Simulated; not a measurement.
## (AlN)3(ZnO)1 [0001] superlattice, started as wurtzite: the cell at rest

Aim: bring (AlN)3(ZnO)1 [0001] superlattice, started as wurtzite to small forces and stress, as phonons need.

Method: DFT PBEsol, scalar-relativistic, plane waves, PAW.

The structure was built from a prototype and need not be the compound's stable phase.

### 1. The starting structure

It takes space group P3m1 (No. 156, trigonal). Conventional cell: a = 3.145 Å, b = 3.145 Å, c = 10.075 Å, α = 90.00°, β = 90.00°, γ = 120.00°. Al has 1 N at 1.89 Å and 3 O at 1.92 Å nearest. Nearest to Al lie 4 N at 1.89 to 1.92 Å. Nearest to N lie 4 Al at 1.89 to 1.92 Å. Nearest to N lie 1 Al at 1.89 Å and 3 Zn at 1.92 Å. Farther neighbours and most contacts between anions are not listed.

### 2. A coarse first look

First a cheap look: the gap decides the mesh and the occupations, the pressure tells how far the cell has to move.

Input file input.yaml:

```yaml
crystal:
  lattice:
    - [3.145, 0.0, 0.0]
    - [-1.5725, 2.72365, 0.0]
    - [0.0, 0.0, 10.075]
  atoms:
    - { symbol: Al, position: [0.333333, 0.666667, 0.0] }
    - { symbol: Al, position: [0.666667, 0.333333, 0.25] }
    - { symbol: Al, position: [0.333333, 0.666667, 0.5] }
    - { symbol: "N", position: [0.333333, 0.666667, 0.1875] }
    - { symbol: "N", position: [0.666667, 0.333333, 0.4375] }
    - { symbol: "N", position: [0.333333, 0.666667, 0.6875] }
    - { symbol: O, position: [0.666667, 0.333333, 0.9375] }
    - { symbol: Zn, position: [0.666667, 0.333333, 0.75] }
kpoints:
  mp_grid: { grid: [6, 6, 2] }
hamiltonian:
  xc: pbesol
scf:
  occupations: { method: gaussian, width: 0.1 }
output:
  forces: true
  stress: true
  eigenvalues: true
```

Started as:

```console
$ dft run input.yaml --threads 8 --pin off --max-ram 14336MiB --backend cpu --events-out ev --progress --plain --runs-dir out
```

Numbers of over 12 decimals in the logs are rounded to 6 here.

Log:

```text
[...]
k-point 0: bands = [... 17 lower, 7.2258, 7.6670, 8.9218, 10.3923, 10.3923, 11.8525, 13.0758, 14.3034, ... 4 higher]
  k-point 1: bands = [... 17 lower, 7.2265, 7.2265, 9.4676, 10.3922, 10.3922, 11.5102, 13.1100, 14.5293, ... 4 higher]
  k-point 2: bands = [... 17 lower, 6.9896, 7.6033, 9.0185, 9.9148, 9.9732, 12.7342, 13.5465, 14.6419, ... 4 higher]
  k-point 13: bands = [... 17 lower, 5.2386, 6.5732, 6.5929, 7.5114, 11.3246, 13.5507, 13.8868, 14.2222, ... 4 higher]
[key lines of the parts left out:]
SCF converged after 12 iterations
Free energy (F): -6557.994815 eV
Fermi energy:    9.988663 eV
P = ⅓ Tr σ = 1.7367 GPa (17.367 kbar)
```

Elapsed: 1 s, on 8 threads of Intel Xeon Platinum 8259CL at 2.50GHz (Skylake/Cascade Lake), shared host; peak memory 0.47 GiB; 5.2 s of CPU time.

This step gave:

| Quantity | Value |
| --- | --- |
| pressure | 1.737 GPa |
| volume per atom | 10.79 Å³ |
| gap on the k-mesh | 0 eV |

The coarse mesh shows no gap and a pressure of 1.7 GPa.

### 3. Coarse relaxation

A rough relaxation comes first, because large forces or stress need no tight tolerances yet.

input.yaml, as its differences from that of step 2:

```diff
@@ -15,3 +15,3 @@
 kpoints:
-  mp_grid: { grid: [6, 6, 2] }
+  mp_grid: { grid: [9, 9, 2] }
 hamiltonian:
@@ -24 +24,6 @@
   eigenvalues: true
+relax:
+  adjacent_minimum: "off"
+  f_tol: 0.05
+  max_steps: 80
+  cell: { stress_tol: 0.5 }
```

Log:

```text
[...]
Crystal: 8 atoms, lattice volume = 86.301 Å³
Basis set: ecut = 420 eV, 1665 PW (Γ), exchange–correlation on 48×48×144 points (8 copies of the dense FFT grid, shifted against one another)
Bands: 29, of which v1, the nominal top of the filled ones, is band 21 counted from 1 (20 counted from 0)
Symmetry: 6 space group operations
[...]
atoms:
    - { symbol: Al, position: [0.333333, 0.666667, 0.00410428] }
    - { symbol: Al, position: [0.666667, 0.333333, 0.251668] }
    - { symbol: Al, position: [0.333333, 0.666667, 0.499946] }
    - { symbol: N, position: [0.333333, 0.666667, 0.187665] }
    - { symbol: N, position: [0.666667, 0.333333, 0.435209] }
    - { symbol: N, position: [0.333333, 0.666667, 0.684448] }
    - { symbol: O, position: [0.666667, 0.333333, 0.963119] }
    - { symbol: Zn, position: [0.666667, 0.333333, 0.723841] }
[key lines of the parts left out:]
SCF converged after 7 iterations
Free energy (F): -6558.708328 eV
Fermi energy:    9.635276 eV
P = ⅓ Tr σ = 0.0966 GPa (0.966 kbar)
```

Wall time 9.7 s (8 threads); peak memory 0.54 GiB.

Relaxation path:

| step | energy less that of the first step (eV) | largest force component (eV/Å) | pressure (GPa) | volume (Å³) |
| --- | --- | --- | --- | --- |
| 1 | 0.0000 | 3.7367 | 1.51 | 86.30 |
| 2 | -0.3272 | 2.4593 | 0.37 | 86.63 |
| 3 | -0.6121 | 0.9198 | 0.98 | 86.42 |
| 4 | -0.6786 | 0.3979 | -0.94 | 87.91 |
| 5 | -0.6844 | 0.4503 | -0.57 | 88.39 |
| 6 | -0.6933 | 0.2348 | 0.57 | 87.81 |
| 7 | -0.6965 | 0.0421 | -0.01 | 88.04 |
| 8* | -0.7032 | 0.0421 | 0.10 | 88.04 |

Relaxation steps marked * repeat the geometry before them on a plane-wave basis chosen anew for their cell, so energy and pressure can jump there.

The run keeps the 6 symmetry operations that it works with, so distortions that break them were not tested.

| conventional cell, symmetrised | before | after | change |
| --- | --- | --- | --- |
| a (Å) | 3.145 | 3.168 | +0.7 % |
| b (Å) | 3.145 | 3.168 | +0.7 % |
| c (Å) | 10.075 | 10.133 | +0.6 % |
| volume (Å³/atom) | 10.79 | 11.01 | +2.0 % |

The atoms that moved most (Å, as changes of fractional coordinates times the final cell):

| atom | dx | dy | dz | length |
| --- | --- | --- | --- | --- |
| Zn8 | 0.000 | 0.000 | -0.265 | 0.265 |
| O7 | 0.000 | 0.000 | 0.260 | 0.260 |
| Al1 | 0.000 | 0.000 | 0.042 | 0.042 |
| N6 | 0.000 | 0.000 | -0.031 | 0.031 |
| N5 | 0.000 | 0.000 | -0.023 | 0.023 |
| Al2 | 0.000 | 0.000 | 0.017 | 0.017 |

Final coordinates:

```
Al N O Zn
1.0
     3.16752    0.00000    0.00000
    -1.58376    2.74315    0.00000
     0.00000    0.00000   10.13260
Al N O Zn
3 3 1 1
Direct
  0.33333 0.66667 0.00410
  0.66667 0.33333 0.25167
  0.33333 0.66667 0.49995
  0.33333 0.66667 0.18766
  0.66667 0.33333 0.43521
  0.33333 0.66667 0.68445
  0.66667 0.33333 0.96312
  0.66667 0.33333 0.72384
```

Numbers from this step:

```
pressure        : 0.09663 GPa
volume per atom : 11.01 Å³
```

In this step the volume went from 10.79 to 11.01 Å³/atom.

### 4. Relaxation

The cell and atoms are relaxed, since residual forces and stress would shift the frequencies.

Input file input.yaml:

```yaml
crystal:
  lattice:
    - [3.1675154665, 0.0, 0.0]
    - [-1.5837577333, 2.7431488609, 0.0]
    - [0.0, 0.0, 10.1326007791]
  atoms:
    - { symbol: Al, position: [0.3333333333, 0.6666666667, 0.0041042823] }
    - { symbol: Al, position: [0.6666666667, 0.3333333333, 0.2516680774] }
    - { symbol: Al, position: [0.3333333333, 0.6666666667, 0.4999460286] }
    - { symbol: "N", position: [0.3333333333, 0.6666666667, 0.1876647996] }
    - { symbol: "N", position: [0.6666666667, 0.3333333333, 0.4352085999] }
    - { symbol: "N", position: [0.3333333333, 0.6666666667, 0.6844484681] }
    - { symbol: O, position: [0.6666666667, 0.3333333333, 0.9631186665] }
    - { symbol: Zn, position: [0.6666666667, 0.3333333333, 0.7238410776] }
kpoints:
  mp_grid: { grid: [15, 15, 4] }
hamiltonian:
  xc: pbesol
scf:
  occupations: { method: gaussian, width: 0.1 }
output:
  forces: true
  stress: true
  eigenvalues: true
  write_density: true
  write_potential: true
  elf: true
  volumetric_format: npy
relax:
  adjacent_minimum: "off"
  f_tol: 0.005
  max_steps: 80
  cell: { stress_tol: 0.05 }
```

Log:

```text
[...]
Crystal: 8 atoms, lattice volume = 88.042 Å³
Basis set: ecut = 420 eV, 1713 PW (Γ), exchange–correlation on 48×48×144 points (8 copies of the dense FFT grid, shifted against one another)
Bands: 29, of which v1, the nominal top of the filled ones, is band 21 counted from 1 (20 counted from 0)
Symmetry: 6 space group operations
[...]
k-points: 100 of 900 (time reversal used)
[...]
SCF iter   1: F=—  HF=-6558.762638 eV  |F-HF|=—  |Δ(HF+E_count)|=         —  Δρ=1.25e-2  dr2=2.34e-1  ethr=1.77e-3  ⟨swp⟩=6.3  Hψ=15009  notcnv=0  defer=24
[...]
SCF iter  14: F=-6558.706585 eV  HF=-6558.706585 eV  |F-HF|=3.68e-8  |Δ(HF+E_count)|=   9.58e-8  Δρ=7.42e-6  dr2=5.08e-8  ethr=2.38e-10  ⟨swp⟩=11.8  Hψ=20438  notcnv=0
SCF 1 converged in 14 iterations: F = -6558.706585 eV  dr2 = 5.08e-8
[...]
relax step   1: F+E_penalty+E_count = -6558.70658537 eV  Δ(F+E_penalty+E_count) = +0.000e0 eV  max|allowed force component| = 5.419e-2 eV/Å  Δτ_max = 0.0000 Å  P = +0.060 GPa  Ω = 88.042 Å³  (14 SCF iters, dr2 threshold 1.00e-7 eV, accepted)
Crystal: 8 atoms, lattice volume = 88.086 Å³
[...]
SCF iter   6: F=-6558.706563 eV  HF=-6558.706563 eV  |F-HF|=4.49e-8  |Δ(HF+E_count)|=   2.22e-8  Δρ=3.07e-6  dr2=5.37e-8  ethr=4.37e-10  ⟨swp⟩=7.0  Hψ=14303  notcnv=0
SCF 2 converged in 6 iterations: F = -6558.706563 eV  dr2 = 5.37e-8
relax step   2: F+E_penalty+E_count = -6558.70656302 eV  Δ(F+E_penalty+E_count) = +2.235e-5 eV  max|allowed force component| = 3.001e-2 eV/Å  Δτ_max = 0.0015 Å  P = +0.018 GPa  Ω = 88.086 Å³  energy of the carried Pulay correction = -1.504e-4 eV  (6 SCF iters, dr2 threshold 1.84e-7 eV, accepted)
Crystal: 8 atoms, lattice volume = 88.153 Å³
[...]
SCF iter   8: F=-6558.706456 eV  HF=-6558.706456 eV  |F-HF|=3.77e-8  |Δ(HF+E_count)|=   3.40e-8  Δρ=3.62e-6  dr2=4.23e-8  ethr=1.34e-10  ⟨swp⟩=7.1  Hψ=14933  notcnv=0
SCF 3 converged in 8 iterations: F = -6558.706456 eV  dr2 = 4.23e-8
relax step   3: F+E_penalty+E_count = -6558.70645551 eV  Δ(F+E_penalty+E_count) = +1.075e-4 eV  max|allowed force component| = 9.059e-3 eV/Å  Δτ_max = 0.0040 Å  P = +0.008 GPa  Ω = 88.153 Å³  energy of the carried Pulay correction = -3.748e-4 eV  (8 SCF iters, dr2 threshold 5.63e-8 eV, accepted)
[...]
relax step   4: F+E_penalty+E_count = -6558.70639508 eV  Δ(F+E_penalty+E_count) = +6.043e-5 eV  max|allowed force component| = 7.007e-3 eV/Å  Δτ_max = 0.0013 Å  P = -0.004 GPa  Ω = 88.177 Å³  energy of the carried Pulay correction = -4.541e-4 eV  (8 SCF iters, dr2 threshold 5.13e-9 eV, accepted)
[...]
relax step   5: F+E_penalty+E_count = -6558.70636095 eV  Δ(F+E_penalty+E_count) = +3.413e-5 eV  max|allowed force component| = 8.929e-3 eV/Å  Δτ_max = 0.0016 Å  P = -0.011 GPa  Ω = 88.189 Å³  energy of the carried Pulay correction = -4.954e-4 eV  (9 SCF iters, dr2 threshold 3.07e-9 eV, accepted)
[...]
relax step   6: F+E_penalty+E_count = -6558.70633412 eV  Δ(F+E_penalty+E_count) = +2.683e-5 eV  max|allowed force component| = 3.101e-3 eV/Å  Δτ_max = 0.0015 Å  P = +0.005 GPa  Ω = 88.199 Å³  energy of the carried Pulay correction = -5.301e-4 eV  (9 SCF iters, dr2 threshold 4.98e-9 eV, accepted)
[...]
SCF iter   7: F=-6558.706945 eV  HF=-6558.706945 eV  |F-HF|=2.55e-11  |Δ(HF+E_count)|=  3.64e-12  Δρ=7.98e-8  dr2=3.22e-11  ethr=1.00e-12  ⟨swp⟩=5.0  Hψ=11216  notcnv=0
SCF 7 converged in 7 iterations: F = -6558.706945 eV  dr2 = 3.22e-11
relax step   7: F+E_penalty+E_count = -6558.70694489 eV  Δ(F+E_penalty+E_count) = -6.108e-4 eV  max|allowed force component| = 3.149e-3 eV/Å  Δτ_max = 0.0000 Å  P = +0.015 GPa  Ω = 88.199 Å³  stress off target by 4.79e-2 GPa  SCF on the basis re-selected at this cell (its energy is not comparable with the rows above)  (7 SCF iters)
[...]
SCF converged after 7 iterations
Free energy (F): -6558.706945 eV
[...]
Internal energy: -6558.701728 eV  (E = F + TS)
E sigma→0 (E₀):  -6558.704336 eV
Entropy (-TS):   -0.005217 eV (-0.652 meV/atom)
Fermi energy:    9.627322 eV
[...]
--- Forces (eV/Å), atoms counted from 1 ---
  atom   1  Al    -0.00000000     0.00000000    -0.00314814
  atom   2  Al     0.00000000    -0.00000000    -0.00091960
  atom   3  Al    -0.00000000     0.00000000     0.00204700
  atom   4  N      0.00000000    -0.00000000     0.00151561
  atom   5  N     -0.00000000    -0.00000000    -0.00092329
  atom   6  N      0.00000000     0.00000000     0.00079289
  atom   7  O      0.00000000    -0.00000000     0.00106704
  atom   8  Zn     0.00000000    -0.00000000    -0.00042091
  max |Σ_I F_I| component: 1.06e-5 eV/Å
--- Stress (GPa, compression-positive) ---
       -0.000803       0.000000      -0.000000
        0.000000      -0.000803      -0.000000
       -0.000000      -0.000000       0.047882
  P = ⅓ Tr σ = 0.0154 GPa (0.154 kbar)
--- Band table (eV; the first three rows and the last of 100) ---
  k-point 0: bands = [... 17 lower, 6.8343, 6.8343, 8.8584, 9.8781, 9.8781, 11.9426, 12.5868, 13.4224, ... 4 higher]
  k-point 1: bands = [... 17 lower, 6.8348, 6.8348, 9.0756, 9.8782, 9.8782, 11.6921, 12.6824, 13.5226, ... 4 higher]
  k-point 2: bands = [... 17 lower, 6.8353, 6.8353, 9.2876, 9.8783, 9.8783, 11.4720, 12.7346, 13.6228, ... 4 higher]
  k-point 99: bands = [... 17 lower, 4.9604, 5.5310, 6.0081, 7.1248, 11.9803, 13.4972, 13.5473, 14.2862, ... 4 higher]
--- Relaxed structure (6 steps of the walk, 6 accepted, 1 SCFs on fresh bases) ---
[...]
cell:  # Å, volume = 88.1992 Å³
    - [3.166511, 2.8858314180279614e-11, 8.550873118829907e-19]
    - [-1.583255, 2.742279, -6.413154839116804e-19]
    - [2.7353483997764925e-18, -7.896270674401041e-19, 10.157151]
  atoms:
    - { symbol: Al, position: [0.333333, 0.666667, 0.00496672] }
    - { symbol: Al, position: [0.666667, 0.333333, 0.252083] }
    - { symbol: Al, position: [0.333333, 0.666667, 0.499820] }
    - { symbol: N, position: [0.333333, 0.666667, 0.187789] }
    - { symbol: N, position: [0.666667, 0.333333, 0.434973] }
    - { symbol: N, position: [0.333333, 0.666667, 0.683530] }
    - { symbol: O, position: [0.666667, 0.333333, 0.963455] }
    - { symbol: Zn, position: [0.666667, 0.333333, 0.723384] }
```

It took 26 s on 8 threads; peak memory 0.67 GiB.

The steps of the relaxation:

| step | energy less that of the first step (eV) | largest force component (eV/Å) | pressure (GPa) | volume (Å³) |
| --- | --- | --- | --- | --- |
| 1 | 0.0000 | 0.0542 | 0.06 | 88.04 |
| 2 | 0.0000 | 0.0300 | 0.02 | 88.09 |
| 3 | 0.0001 | 0.0091 | 0.01 | 88.15 |
| 4 | 0.0002 | 0.0070 | 0.00 | 88.18 |
| 5 | 0.0002 | 0.0089 | -0.01 | 88.19 |
| 6 | 0.0003 | 0.0031 | 0.00 | 88.20 |
| 7* | -0.0004 | 0.0031 | 0.02 | 88.20 |

Relaxation steps marked * repeat the geometry before them on a plane-wave basis chosen anew for their cell, so energy and pressure can jump there.

Forces are held to the 6 operations that the run works with; a distortion that breaks them can't arise in this run.

| conventional cell, symmetrised | before | after | change |
| --- | --- | --- | --- |
| a (Å) | 3.168 | 3.167 | -0.0 % |
| b (Å) | 3.168 | 3.167 | -0.0 % |
| c (Å) | 10.133 | 10.157 | +0.2 % |
| volume (Å³/atom) | 11.01 | 11.02 | +0.2 % |

This step gave:

```
pressure        : 0.01543 GPa
volume per atom : 11.02 Å³
```

Electrostatic potential energy in the ac plane at fractional y = 0.333, with atoms of Al and N and O and Zn within 0.2 Å of it. With pseudopotentials it is smooth inside the atoms' cores, unlike the true potential.

Values in eV, 24 rows by 16 columns, each cell a mean:
```
  3   1  -2  -2   0   2   4  -2 -23 -36 -38 -38 -37 -29  -8   4
  7   6   5   5   5   6   7   5 -10 -24 -30 -31 -27 -15   2   7
 10   9   9   9   9  10  10  10   9   6   2   2   5   8  10  10
 11  11  11  11  11  11  11  10   9   9   8   8   8   9  10  10
 10  11  11  11  11  11   9   6   0  -6  -9  -9  -7  -2   4   8
  9  11  11  11  11  10   4  -8 -18 -26 -30 -31 -27 -21 -12   1
  7  10  11  11  10   9   0 -14 -24 -33 -37 -38 -35 -27 -18  -4
  9  10  10  10  10   9   6  -5 -16 -23 -27 -27 -24 -18  -9   3
 11  11  11  11  11  11  10   8   5   0  -3  -3  -1   3   8  10
 10  10   9   9  10  10  10  10  10  10  10  10  10  10  10  10
  7   5   4   3   4   6   8  10  11  11  11  11  11  11  10   9
  4   1  -1  -2   0   3   6   8   8   5   2   1   4   7   8   7
  5   3   1   0   2   4   6   4  -9 -26 -33 -33 -29 -15   1   7
  8   8   7   6   7   8   8   1 -20 -38 -38 -38 -38 -28  -4   7
 10  10  10  10  10  10  10   8  -1 -15 -24 -25 -18  -6   6  10
  9  10  11  11  10  10   9   7   4   0  -2  -3  -1   3   6   8
  6   9  10  10   9   7   3  -3  -8  -8  -6  -5  -7  -8  -5   1
  3   7   9   9   8   5  -2  -9  -8  -1   4   4   1  -6 -10  -4
  5   8   8   8   8   6   1  -7  -9  -5  -2  -1  -4  -8  -8  -2
  8   9   9   8   8   8   6   2  -2  -6  -7  -7  -7  -4   1   5
  9  10   9   9   9   9   9   8   7   5   4   4   5   6   8   9
  8   8   7   7   7   8   8   9   9   9   9   9   9   9   9   9
  5   2   1   1   2   3   6   7   8   8   7   7   8   8   8   6
  2  -2  -4  -4  -3   0   3   4  -4 -17 -24 -25 -20  -8   3   4
```
Columns run along a (3.2 Å; values clipped at the 3rd and 97th percentile), rows up along c (10.2 Å). Atoms in or near the plane, at fractional coordinates: Al at (0.67, 0.25), N at (0.67, 0.43), O at (0.67, 0.96), Zn at (0.67, 0.72).

[end of part 1 of 2]

[Logs are printed without paths, hosts, clocks, repeated set-up lines and the standing remarks that a program may print on its own settings, such as how far it seeks lower states.]

[Hosts, paths, dates, database ids (printed as entryN), source tags and the programs' standing remarks are cut or masked in the printed files.]
